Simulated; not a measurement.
## CdS monolayer: optical mode 2 E' to A1 single part against strain, fitted and tested on a withheld row

System: CdS monolayer, 1 Cd and 1 S in the cell. From the study “CdS monolayer under uniaxial strain along a, the zigzag direction, with the width clamped”.

Method: DFT PBE, scalar-relativistic, plane waves, PAW; PAW set soft_1. Settings shared by all rows: cutoff 420 eV, 9×9×1 k-mesh. The width is clamped, so the contraction across the strain that a free sheet shows is left out. These are harmonic frequencies at zero temperature: anharmonic shifts, linewidths and thermal expansion are left out. The starting cell was built on a prototype and not taken from a measurement. Only the zone centre was solved, so an instability at another wavevector cannot show here. In a sheet the LO-TO splitting vanishes at the zone centre, so no such term is missing here.

Optical modes are counted from below at rest and tracked from member to member by their patterns, and modes that stay within 0.3 cm⁻¹ of each other stand once; the cell is clamped and the atoms are relaxed.

Results; the value marked ? is withheld:

```csv
strain (%),optical mode 2 E' to A1 single part (cm⁻¹)
-3,318.94
-2,308.34
-1,?
0,288.72
1,279.80
2,271.45
3,263.72
4,256.61
5,250.13
```

Q: What optical mode 2 E' to A1 single part should the row at strain = -1 % hold? Fit a suitable law to the other rows.

**Law.** A mode that keeps its pattern shifts smoothly with strain, linearly at first; a cubic holds the slope and its change. In symbols, ω = c0 + c1 x + c2 x² + c3 x³, x in %, with optical mode 2 E' to A1 single part in cm⁻¹.

**Fit.** Least squares on 8 rows gives c0 = 288.733, c1 = -9.2283, c2 = 0.28878 and c3 = 0.0025765.

```csv
strain (%),computed,fit,computed − fit
-3,318.94,318.947,-0.007
-2,308.34,308.324,0.016
0,288.72,288.733,-0.013
1,279.80,279.796,0.004
2,271.45,271.452,-0.002
3,263.72,263.717,0.003
4,256.61,256.605,0.005
5,250.13,250.133,-0.003
```

At zero strain the mode shifts by -9.23 cm⁻¹, or -3.2 %, for each percent of strain.

**Prediction.** At strain = -1 % the law predicts 298.248 cm⁻¹. The computed value is 298.27 cm⁻¹, 0.022 above the prediction (under 0.1 % of it). The row lies between fitted rows, so this is an interpolation. The miss is 2.7 times the rms residual of the fit, 0.008.

Wall times in the study that this comes from, which may hold more runs than are used here (PBE, CdS, 2 atoms, k-mesh 9×9×1, cutoff 420 eV), all on 4 threads of Arm Neoverse V1, shared host:

| run | runs | wall time |
| --- | --- | --- |
| cell relaxation | 2 | 6.4 to 11 s each |
| DFPT phonons | 9 | 24 to 43 s each |
| relaxation of atoms | 8 | 15 to 18 s each |

[Logs are printed without paths, hosts, clocks, repeated set-up lines and the standing remarks that a program may print on its own settings, such as how far it seeks lower states.]

[Hosts, paths, dates, database ids (printed as entryN), source tags and the programs' standing remarks are cut or masked in the printed files.]
